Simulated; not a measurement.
# Ionic liquid MMIM+ FSI- at 350 K (75 atoms) in motion, part 2 of 3

Wanted: a short trajectory of ionic liquid MMIM+ FSI- at 350 K (75 atoms) with its pair distributions.

Kohn-Sham DFT, PBE+D3(BJ), PAW (set soft_2), plane waves.

The cell: 15 C, 9 N, 27 H, 6 S, 12 O and 6 F. The network of contacts between molecules at the start is that of the classical potential that made the cell. The density was typed from a rule of thumb and may lie off the real one at this temperature. Sampling is at Γ alone, for a cell whose shortest periodic width is 9 Å.

So far. Step 2 (Dynamics started at 350 K): Over the second half of 200 fs the temperature averages 422 K with swings of 24 K r.m.s. The conserved energy stays within 0.16 meV/atom, peak to peak. From first frame to last H has the largest mean square displacement, 1.6 Å² at the end; the farthest move is 3.12 Å. The mean temperature of 422 K lies well off the 350 K of the input, so the thermostat hasn't yet brought the run to equilibrium. The run spans 0.20 ps, too short for its means to be equilibrium values.

### Step 3. Distances and neighbours late in the run

The g(r) is a mean over the second half; what follows it is taken at the last frame.

Density 1.65 g/cm³, 11.16 Å³ an atom.

Mean of 14 frames. Pair distribution functions g(r), in bins of 0.2 Å:

| r (Å) | total | H-H | H-C | H-O | H-N | H-F | H-S |
| --- | --- | --- | --- | --- | --- | --- | --- |
| 1.00 | 1.67 | 0.00 | 11.61 | 0.00 | 0.00 | 0.00 | 0.00 |
| 1.20 | 1.02 | 0.00 | 7.02 | 0.00 | 0.00 | 0.00 | 0.00 |
| 1.40 | 1.89 | 0.00 | 0.00 | 0.00 | 0.00 | 0.00 | 0.00 |
| 1.60 | 0.67 | 0.50 | 0.00 | 0.00 | 0.00 | 0.00 | 0.00 |
| 1.80 | 0.61 | 4.46 | 0.00 | 0.14 | 0.00 | 0.00 | 0.00 |
| 2.00 | 0.38 | 0.35 | 0.01 | 0.33 | 3.30 | 0.18 | 0.00 |
| 2.20 | 1.23 | 0.44 | 0.92 | 1.08 | 5.87 | 0.45 | 0.00 |
| 2.40 | 0.93 | 0.79 | 0.17 | 1.65 | 0.16 | 0.85 | 0.00 |
| 2.60 | 0.83 | 1.29 | 0.94 | 1.06 | 0.11 | 0.58 | 0.13 |
| 2.80 | 0.79 | 1.31 | 2.02 | 0.72 | 0.32 | 0.71 | 0.52 |
| 3.00 | 0.83 | 0.95 | 1.46 | 1.12 | 0.33 | 0.90 | 0.67 |
| 3.20 | 1.03 | 0.90 | 2.13 | 1.11 | 0.93 | 0.78 | 1.19 |
| 3.40 | 0.88 | 0.89 | 1.25 | 0.78 | 0.78 | 0.98 | 1.18 |
| 3.60 | 1.00 | 1.02 | 0.74 | 1.12 | 0.36 | 1.08 | 1.56 |
| 3.80 | 1.05 | 1.32 | 0.91 | 1.08 | 0.89 | 1.07 | 1.26 |
| 4.00 | 1.04 | 1.00 | 0.92 | 1.18 | 1.42 | 1.62 | 0.84 |
| 4.20 | 1.12 | 1.14 | 1.08 | 0.99 | 1.96 | 1.09 | 1.12 |
| 4.40 | 0.99 | 0.81 | 0.99 | 0.98 | 1.01 | 0.82 | 1.37 |
| 4.60 | 1.10 | 0.62 | 1.16 | 1.13 | 1.08 | 1.17 | 1.26 |

Bonds by pair of elements; cutoffs follow the first minimum of g(r), held within bounds set by covalent radii, and pairs that aren't listed don't count as bonded:

| pair A-B | cutoff (Å) | bonds | mean length (Å) | spread (Å) | shortest (Å) | B about A | A about B |
| --- | --- | --- | --- | --- | --- | --- | --- |
| H-C | 1.34 | 27 | 1.09 | 0.031 | 1.01 | 1 | 1.8 |
| C-C | 1.77 | 3 | 1.36 | 0.008 | 1.35 | 0.4 | 0.4 |
| C-N | 1.79 | 18 | 1.41 | 0.065 | 1.32 | 1.2 | 2 |
| O-S | 1.88 | 12 | 1.44 | 0.026 | 1.40 | 1 | 2 |
| N-S | 2.02 | 6 | 1.58 | 0.044 | 1.51 | 0.667 | 1 |
| F-S | 1.98 | 6 | 1.62 | 0.046 | 1.55 | 1 | 1 |

How many atoms have how many bonded neighbours:

| element | mean | 1 | 2 | 3 | 4 |
| --- | --- | --- | --- | --- | --- |
| C | 3.4 | 0 | 0 | 9 | 6 |
| F | 1 | 6 | 0 | 0 | 0 |
| H | 1 | 27 | 0 | 0 | 0 |
| N | 2.67 | 0 | 3 | 6 | 0 |
| O | 1 | 12 | 0 | 0 | 0 |
| S | 4 | 0 | 0 | 0 | 6 |

Bond angles, per cent of each kind in bins of 5°:

| angle (°) | H-C-N | C-N-C | H-C-H | F-S-O | N-S-O |
| --- | --- | --- | --- | --- | --- |
| 95–100 | 0.0 | 0.0 | 0.0 | 8.3 | 0.0 |
| 100–105 | 10.0 | 0.0 | 16.7 | 50.0 | 0.0 |
| 105–110 | 26.7 | 33.3 | 27.8 | 33.3 | 8.3 |
| 110–115 | 23.3 | 0.0 | 38.9 | 8.3 | 66.7 |
| 115–120 | 6.7 | 5.6 | 16.7 | 0.0 | 25.0 |
| 120–125 | 20.0 | 16.7 | 0.0 | 0.0 | 0.0 |
| 125–130 | 13.3 | 38.9 | 0.0 | 0.0 | 0.0 |
| 130–135 | 0.0 | 0.0 | 0.0 | 0.0 | 0.0 |
| 135–140 | 0.0 | 5.6 | 0.0 | 0.0 | 0.0 |

Bond angles (no mean is given where the spread exceeds 20°):

| angle | count | mean (°) | spread (°) |
| --- | --- | --- | --- |
| H-C-N | 30 | 114 | 8.3 |
| C-N-C | 18 | 120 | 9.2 |
| H-C-H | 18 | 110 | 4.8 |
| F-S-O | 12 | 104 | 3.5 |
| N-S-O | 12 | 113 | 2.7 |

Bond length by coordination (bonds to H left out):

| element | coordination | atoms | mean bond length (Å) |
| --- | --- | --- | --- |
| C | 3 | 9 | 1.37 |
| C | 4 | 6 | 1.50 |
| N | 2 | 3 | 1.58 |
| N | 3 | 6 | 1.41 |

Rings of the network by King's shortest-path rule, up to 12 atoms, one path for each pair of neighbours; H, halogens, alkali and alkaline-earth atoms are left out, and the last column divides by all other atoms, bonded or not:

| ring size (atoms) | rings | per network atom |
| --- | --- | --- |
| 5 | 3 | 0.071 |

With the cutoffs above, 60 % of C atoms have 3, all F atoms have 1, all H atoms have 1 and 67 % of N atoms have 3 bonded neighbours. The H-C-N angle averages 114° with a spread of 8°. All rings counted have 5 atoms.

### Step 4. Single point at the last frame

The last frame is solved again with fuller output, to read the electronic structure of a thermally displaced geometry.

input.yaml

```yaml
crystal:
  lattice:
    - [9.4245, 0.0, 0.0]
    - [0.0, 9.4245, 0.0]
    - [0.0, 0.0, 9.4245]
  atoms:
    - { symbol: C, position: [0.80433, 0.2649, 0.42488] }
    - { symbol: "N", position: [0.86002, 0.12098, 0.456] }
    - { symbol: C, position: [0.80376, 0.98912, 0.46087] }
    - { symbol: C, position: [0.90106, 0.89034, 0.50541] }
    [... 65 atom lines left out ...]
    - { symbol: O, position: [0.54747, 0.16102, 0.09643] }
    - { symbol: F, position: [0.44491, 0.12201, 0.31319] }
    - { symbol: S, position: [0.14421, 0.26626, 0.14295] }
    - { symbol: O, position: [0.08671, 0.31479, 0.2752] }
    - { symbol: O, position: [0.08307, 0.1413, 0.07982] }
    - { symbol: F, position: [0.11157, 0.37605, 0.01655] }
kpoints:
  mp_grid: { grid: [1, 1, 1] }
hamiltonian:
  xc: pbe
  dispersion: d3bj
scf:
  occupations: { method: fermi_dirac, width: 0.025 }
output:
  forces: true
  stress: true
  populations: true
  dos:
    method: { smearing: { sigma: 0.1 } }
    de: 0.1
    projected: { site_lists: { C: [C], F: [F], H: [H], "N": ["N"], O: [O] } }
  eigenvalues: true
  write_density: true
  write_potential: true
  volumetric_format: npy
```

Run with:

```sh
dft run input.yaml --threads 4 --pin off --max-ram 8192MiB --backend cpu --events-out ev --progress --plain --runs-dir out
```

Numbers of over 12 decimals in the logs are rounded to 6 here.

Output:

```text
[...]
Crystal: 75 atoms, lattice volume = 837.095 Å³
Basis set: ecut = 420 eV, 16375 PW (Γ), exchange–correlation on 128×128×128 points (8 copies of the dense FFT grid, shifted against one another)
Bands: 216, of which v1, the nominal top of the filled ones, is band 141 counted from 1 (140 counted from 0)
Symmetry: 1 space group operations
[...]
k-points: 1
[...]
SCF iter   1: F=—  HF=-24712.391022 eV  |F-HF|=—  |Δ(HF+E_count)|=         —  Δρ=5.71e-3  dr2=2.88e-1  ethr=1.77e-3  ⟨swp⟩=6.0  Hψ=1031  notcnv=0  defer=16
[...]
SCF iter  10: F=-24712.322436 eV  HF=-24712.322436 eV  |F-HF|=8.41e-9  |Δ(HF+E_count)|=   9.09e-8  Δρ=2.41e-6  dr2=4.42e-8  ethr=3.55e-11  ⟨swp⟩=18.0  Hψ=1858  notcnv=0
SCF 1 converged in 10 iterations: F = -24712.322436 eV  dr2 = 4.42e-8
[...]
SCF converged after 10 iterations
Free energy (F): -24712.322436 eV
[...]
Internal energy: -24712.322436 eV  (E = F + TS)
E sigma→0 (E₀):  -24712.322436 eV
Fermi energy:    2.790677 eV
[...]
--- Forces (eV/Å), atoms counted from 1 ---
  atom   1  C     -0.20333883    -1.17998980    -0.81208415
  atom   2  N      2.63356319     0.85084010     0.18082547
  atom   3  C     -2.52490031    -0.63570404    -0.28176101
  atom   4  C      1.17642997     1.47758345     0.37127160
  atom   5  N      0.58527509    -0.04411850    -0.09521545
  atom   6  C     -2.02092501    -0.78105571     0.15026332
  atom   7  C     -0.30553205    -2.01393734     1.02192286
  atom   8  H      0.01849236     0.47014421     0.40580827
  atom   9  H      0.23869980     0.33388479    -0.12106037
  atom  10  H     -0.98828946    -0.18502139     0.34393199
  atom  11  H      0.53030804    -0.45953756    -0.08023753
  atom  12  H     -0.14713514     0.45010699     0.01963772
  atom  13  H      0.47915251     0.18299348     0.13580530
  atom  14  H      0.14284087     0.55062853     0.00295600
[...]
atom  74  O     -0.67701581    -0.62357065     0.31477379
  atom  75  F      0.08179630     1.03318159     0.55884372
  max |Σ_I F_I| component: 4.44e-5 eV/Å
--- Stress (GPa, compression-positive) ---
       -0.557148      -0.750471       0.346881
       -0.750470       0.378060       1.690978
        0.346880       1.690977       1.221599
  P = ⅓ Tr σ = 0.3475 GPa (3.475 kbar)
--- Band table (eV) ---
[...]
--- Löwdin populations: 75 sites ---
  site symbol       q [e]
     0      C      4.3382
     1      N      4.9433
     2      C      4.0488
[...]
74      F      7.4085
  spilling = 0.017547 (of n_electrons = 282.000000)
```

Elapsed: 7.2 s, on 4 threads of Arm Neoverse V2, shared host; peak memory 0.9 GiB; 26 s of CPU time.

The run gave:

```
free energy                                      : -24712.3224 eV
free energy per atom                             : -329.4976 eV/atom
SCF cycles                                       : 10
pressure                                         : 0.3475 GPa
r.m.s. force component                           : 1.038 eV/Å
longest force                                    : 4.09 eV/Å
Fermi energy                                     : 2.791 eV
gap (highest filled to lowest empty level) : 3.837 eV
spilling of the projection                       : 0.01755
```

Neighbours are counted within 1.34 Å (H-C), 1.77 Å (C-C), 1.79 Å (C-N), 1.88 Å (O-S), 2.02 Å (N-S), 1.98 Å (F-S), the cutoffs taken from the dynamics.

Length of the force by element and coordination:

| element | coordination | atoms | mean length of the force (eV/Å) | spread | least | most |
| --- | --- | --- | --- | --- | --- | --- |
| C | all | 15 | 2.01 | 0.837 | 0.575 | 4.09 |
| C | 3 | 9 | 1.95 | 0.630 | 0.782 | 2.62 |
| C | 4 | 6 | 2.11 | 1.07 | 0.575 | 4.09 |
| F | all | 6 | 1.16 | 0.544 | 0.529 | 2.11 |
| H | all | 27 | 1.05 | 0.681 | 0.279 | 3.23 |
| N | all | 9 | 1.53 | 0.875 | 0.595 | 3.37 |
| N | 2 | 3 | 1.79 | 1.12 | 0.851 | 3.37 |
| N | 3 | 6 | 1.39 | 0.683 | 0.595 | 2.77 |
| O | all | 12 | 1.60 | 0.751 | 0.106 | 3.04 |
| S | all | 6 | 2.95 | 0.382 | 2.50 | 3.54 |

Löwdin charges by element and coordination (they lack the spilled electrons, 0.066 e an atom on average):

| element | coordination | atoms | mean charge (e) | spread | least | most |
| --- | --- | --- | --- | --- | --- | --- |
| C | all | 15 | -0.145 | 0.167 | -0.362 | 0.0906 |
| C | 3 | 9 | -0.0154 | 0.0656 | -0.0825 | 0.0906 |
| C | 4 | 6 | -0.340 | 0.0126 | -0.362 | -0.325 |
| F | all | 6 | -0.407 | 0.0112 | -0.422 | -0.388 |
| H | all | 27 | 0.23 | 0.0147 | 0.193 | 0.255 |
| N | all | 9 | -0.267 | 0.446 | -0.918 | 0.0696 |
| N | 2 | 3 | -0.896 | 0.024 | -0.918 | -0.863 |
| N | 3 | 6 | 0.048 | 0.0125 | 0.0309 | 0.0696 |
| O | all | 12 | -0.724 | 0.0261 | -0.761 | -0.679 |
| S | all | 6 | 2.41 | 0.0519 | 2.34 | 2.50 |

Density of states as counts of states in windows of 1 eV (from the Fermi level), total and the larger projections:

| from (eV) | to (eV) | total | O p | C p | N p | F p | H s | C s |
| --- | --- | --- | --- | --- | --- | --- | --- | --- |
| -18 | -17 | 0.0 | 0.0 | 0.0 | 0.0 | 0.0 | 0.0 | 0.0 |
| -17 | -16 | 5.4 | 0.0 | 0.5 | 1.4 | 0.0 | 0.7 | 2.6 |
| -16 | -15 | 4.7 | 0.0 | 0.1 | 1.5 | 0.0 | 0.8 | 2.2 |
| -15 | -14 | 4.6 | 0.1 | 0.1 | 1.3 | 0.2 | 0.5 | 1.2 |
| -14 | -13 | 9.2 | 0.2 | 0.3 | 2.0 | 0.5 | 1.3 | 2.2 |
| -13 | -12 | 3.8 | 0.0 | 1.2 | 1.4 | 0.0 | 0.4 | 0.6 |
| -12 | -11 | 12.2 | 0.4 | 3.1 | 1.5 | 1.9 | 1.4 | 1.6 |
| -11 | -10 | 9.7 | 0.5 | 1.9 | 1.0 | 2.2 | 1.0 | 0.5 |
| -10 | -9 | 7.6 | 1.3 | 1.2 | 1.0 | 1.2 | 0.6 | 0.2 |
| -9 | -8 | 25.4 | 5.9 | 5.5 | 4.2 | 2.2 | 2.0 | 0.3 |
| -8 | -7 | 31.0 | 3.5 | 10.7 | 4.5 | 3.9 | 4.8 | 0.6 |
| -7 | -6 | 30.6 | 5.0 | 7.3 | 1.9 | 10.8 | 3.5 | 0.1 |
| -6 | -5 | 25.8 | 9.0 | 4.9 | 1.8 | 5.9 | 2.2 | 0.1 |
| -5 | -4 | 19.7 | 13.4 | 0.4 | 2.4 | 2.0 | 0.1 | 0.0 |
| -4 | -3 | 25.3 | 13.5 | 3.5 | 5.0 | 1.6 | 0.9 | 0.0 |
| -3 | -2 | 11.0 | 3.8 | 3.5 | 3.1 | 0.2 | 0.0 | 0.0 |
| -2 | -1 | 1.8 | 0.7 | 0.0 | 1.0 | 0.1 | 0.0 | 0.0 |
| -1 | 1 | 0.0 | 0.0 | 0.0 | 0.0 | 0.0 | 0.0 | 0.0 |
| 1 | 2 | 2.3 | 0.0 | 1.2 | 0.8 | 0.0 | 0.1 | 0.0 |
| 2 | 3 | 10.7 | 0.6 | 4.8 | 1.8 | 0.4 | 0.5 | 0.1 |
| 3 | 4 | 11.0 | 1.6 | 1.9 | 0.5 | 0.8 | 0.7 | 0.2 |
| 4 | 5 | 15.7 | 1.1 | 2.8 | 0.6 | 0.3 | 2.5 | 1.1 |

Between -26 and -18 eV lie 42 more states.

The stored curve holds about 270 of the 282 electrons; the rest, give or take the few that broadening carries across the Fermi level, lie in deeper levels below its range.

Not all projections were asked for or kept, so they needn't add up to the total.

The levels nearest the highest filled one (over half full), pooled over k-points and spins:

| level less the highest filled one (eV) | occupation |
| --- | --- |
| -0.895 | 2 |
| -0.609 | 2 |
| -0.507 | 2 |
| -0.453 | 2 |
| -0.404 | 2 |
| 0 | 2 |
| 3.84 | 0 |
| 3.93 | 0 |
| 4.19 | 0 |
| 4.52 | 0 |
| 4.63 | 0 |
| 4.82 | 0 |

Valence density in the ab plane at fractional z = 0.518, with atoms of C and N and H and F and S and O within 0.2 Å of it. It is the smooth field of the valence electrons, not physical close to the nuclei.

Values in units of 1e0 e/Å³, 13 rows by 16 columns, each cell a mean:
```
3.0 1.6 0.6 0.7 0.4 0.0 0.0 0.0 0.0 0.0 0.1 0.3 0.7 1.4 1.3 1.9
0.6 0.4 0.6 0.5 0.1 0.0 0.0 0.0 0.0 0.1 0.1 0.1 0.2 0.9 1.8 1.2
0.1 0.1 0.3 0.3 0.1 0.0 0.0 0.0 0.4 1.8 1.1 0.2 0.1 0.4 1.6 0.6
0.0 0.0 0.1 0.1 0.0 0.0 0.0 0.1 0.5 2.5 1.9 0.3 0.1 0.1 0.3 0.1
0.2 0.9 0.7 0.1 0.0 0.0 0.0 0.1 0.4 1.1 0.9 1.1 1.3 0.6 0.1 0.0
0.7 7.6 5.5 0.3 0.0 0.0 0.0 0.2 0.6 0.9 0.8 2.0 5.3 2.3 0.2 0.0
0.2 1.8 1.3 0.1 0.0 0.0 0.0 0.1 0.2 0.2 0.3 0.5 1.2 0.6 0.1 0.0
0.0 0.1 0.1 0.1 0.0 0.0 0.0 0.0 0.0 0.0 0.0 0.1 0.1 0.1 0.0 0.0
0.0 0.0 0.1 0.1 0.0 0.0 0.0 0.0 0.0 0.0 0.0 0.3 1.0 0.3 0.1 0.0
0.2 0.2 0.1 0.0 0.0 0.1 0.2 0.2 0.0 0.0 0.0 0.3 1.0 0.5 0.1 0.1
1.2 1.2 0.1 0.0 0.0 0.0 0.1 0.1 0.0 0.0 0.0 0.1 0.2 0.6 0.6 0.6
1.7 0.6 0.1 0.0 0.0 0.0 0.0 0.0 0.0 0.0 0.0 0.1 0.3 1.2 1.2 1.4
2.6 0.9 0.2 0.3 0.2 0.0 0.0 0.0 0.0 0.0 0.1 0.2 0.7 0.9 0.5 1.1
```
Columns run along a (9.4 Å), rows up along b (9.4 Å). Atoms in or near the plane, at fractional coordinates: C at (0.90, 0.89), N at (0.02, 0.97), H at (0.76, 0.31), H at (0.90, 0.78), H at (0.07, 0.20), F at (0.11, 0.56), S at (0.63, 0.61), O at (0.78, 0.57).

Electrostatic potential energy in the ab plane at fractional z = 0.518, with atoms of C and N and H and F and S and O within 0.2 Å of it. With pseudopotentials it is smooth inside the atoms' cores, unlike the true potential.

Values in eV, 13 rows by 16 columns, each cell a mean:
```
-40 -20  -4  -4  -2   5   7   7   7   6   5   3  -9 -16 -24 -26
 -3   1  -2   0   5   7   7   7   7   7   7   6   4 -15 -41 -22
  4   5  -1  -1   6   7   7   7   5 -14  -5   6   6  -1 -31  -4
  6   6   5   6   7   7   7   6   2 -26 -20   1   5   4  -7   3
  6  -3   0   7   7   7   7   6  -3 -33 -35 -22  -9   1   6   6
  0 -38 -32   5   7   8   8   6  -2 -30 -35 -29 -41 -18   7   7
  5 -11  -7   6   7   8   8   7   5   0  -3   1  -7   2   7   7
  6   5   6   7   8   8   8   8   8   7   6   6   6   7   7   7
  6   6   7   7   8   8   8   8   8   7   6  -1 -19   3   6   6
  3  -2   5   7   7   8   8   8   8   7   6   1 -12   0   4   4
-17 -26   2   6   7   8   8   8   8   7   6   5   3  -3  -3  -8
-39  -5   4   5   6   7   8   8   7   7   6   5   2 -12 -12 -32
-34 -11   3   0  -2   5   7   7   7   6   5   3  -9 -12  -3 -14
```
Columns run along a (9.4 Å; values clipped at the 3rd and 97th percentile), rows up along b (9.4 Å). Atoms in or near the plane, at fractional coordinates: C at (0.90, 0.89), N at (0.02, 0.97), H at (0.76, 0.31), H at (0.90, 0.78), H at (0.07, 0.20), F at (0.11, 0.56), S at (0.63, 0.61), O at (0.78, 0.57).

Mean Löwdin charges: C -0.15, F -0.41, H +0.23, N -0.27, O -0.72, S +2.41 e (they miss 1.8 % of the electrons, so they add up to more than the cell's charge).

Local excerpt of 17 atoms (numbers count through the whole input) about C17, which bears the longest force; x, y, z are measured from there.

| atom | x | y | z | distance (Å) | bonds | Löwdin charge (e) | Fx | Fy | Fz (eV/Å) |
| --- | --- | --- | --- | --- | --- | --- | --- | --- | --- |
| C17 | 0.00 | 0.00 | 0.00 | 0.00 | 4 | -0.36 | 3.54 | -2.01 | -0.37 |
| H24 | -0.77 | 0.62 | 0.20 | 1.01 | 1 | 0.23 | -2.59 | 1.78 | 0.77 |
| H26 | 0.08 | -0.21 | -1.06 | 1.08 | 1 | 0.23 | 0.29 | 0.47 | -0.39 |
| H25 | -0.12 | -0.99 | 0.44 | 1.09 | 1 | 0.24 | -0.31 | -0.03 | 0.53 |
| N18 | 1.26 | 0.60 | 0.56 | 1.51 | 3 | 0.04 | -0.71 | -0.64 | -0.31 |
| C19 | 1.46 | 0.80 | 1.91 | 2.54 | 3 | -0.06 | -0.20 | -0.81 | 0.93 |
| C23 | 2.28 | 1.14 | -0.13 | 2.55 | 3 | 0.08 | 0.73 | 0.58 | 2.25 |
| H44 | 0.13 | 2.61 | 0.56 | 2.67 | 1 | 0.22 | 0.17 | 0.68 | -0.70 |
| H46 | -1.84 | 1.96 | -1.05 | 2.89 | 1 | 0.22 | 0.17 | 0.27 | -0.91 |
| H32 | 2.43 | 1.10 | -1.16 | 2.91 | 1 | 0.25 | 0.02 | 0.00 | -1.38 |
| H27 | 0.86 | 0.36 | 2.76 | 2.91 | 1 | 0.22 | 0.41 | 0.62 | -1.40 |
| H42 | 1.81 | -2.45 | -0.54 | 3.09 | 1 | 0.23 | 0.53 | 0.22 | -0.06 |
| H40 | 0.89 | -2.30 | -2.02 | 3.18 | 1 | 0.22 | -0.17 | 0.52 | -0.50 |
| F66 | -0.94 | 0.07 | -3.09 | 3.23 | 1 | -0.42 | 0.50 | -0.15 | -0.10 |
| F62 | -2.60 | 0.56 | 1.94 | 3.29 | 1 | -0.42 | 0.49 | 1.38 | 0.58 |
| C36 | 0.32 | 3.39 | -0.20 | 3.41 | 3 | -0.06 | -0.44 | -0.66 | 1.09 |
| F53 | -2.82 | -1.17 | -1.52 | 3.41 | 1 | -0.40 | -0.20 | -0.65 | 0.17 |

The column of bonds counts only the pairs H-C within 1.34 Å, C-C within 1.77 Å, C-N within 1.79 Å, O-S within 1.88 Å, N-S within 2.02 Å, F-S within 1.98 Å; other neighbours, such as metal atoms beside each other in a compound, aren't counted, and periodic images can show an atom twice.

[end of part 2 of 3]

[Logs are printed without paths, hosts, clocks, repeated set-up lines and the standing remarks that a program may print on its own settings, such as how far it seeks lower states.]

[Hosts, paths, dates, database ids (printed as entryN), source tags and the programs' standing remarks are cut or masked in the printed files.]
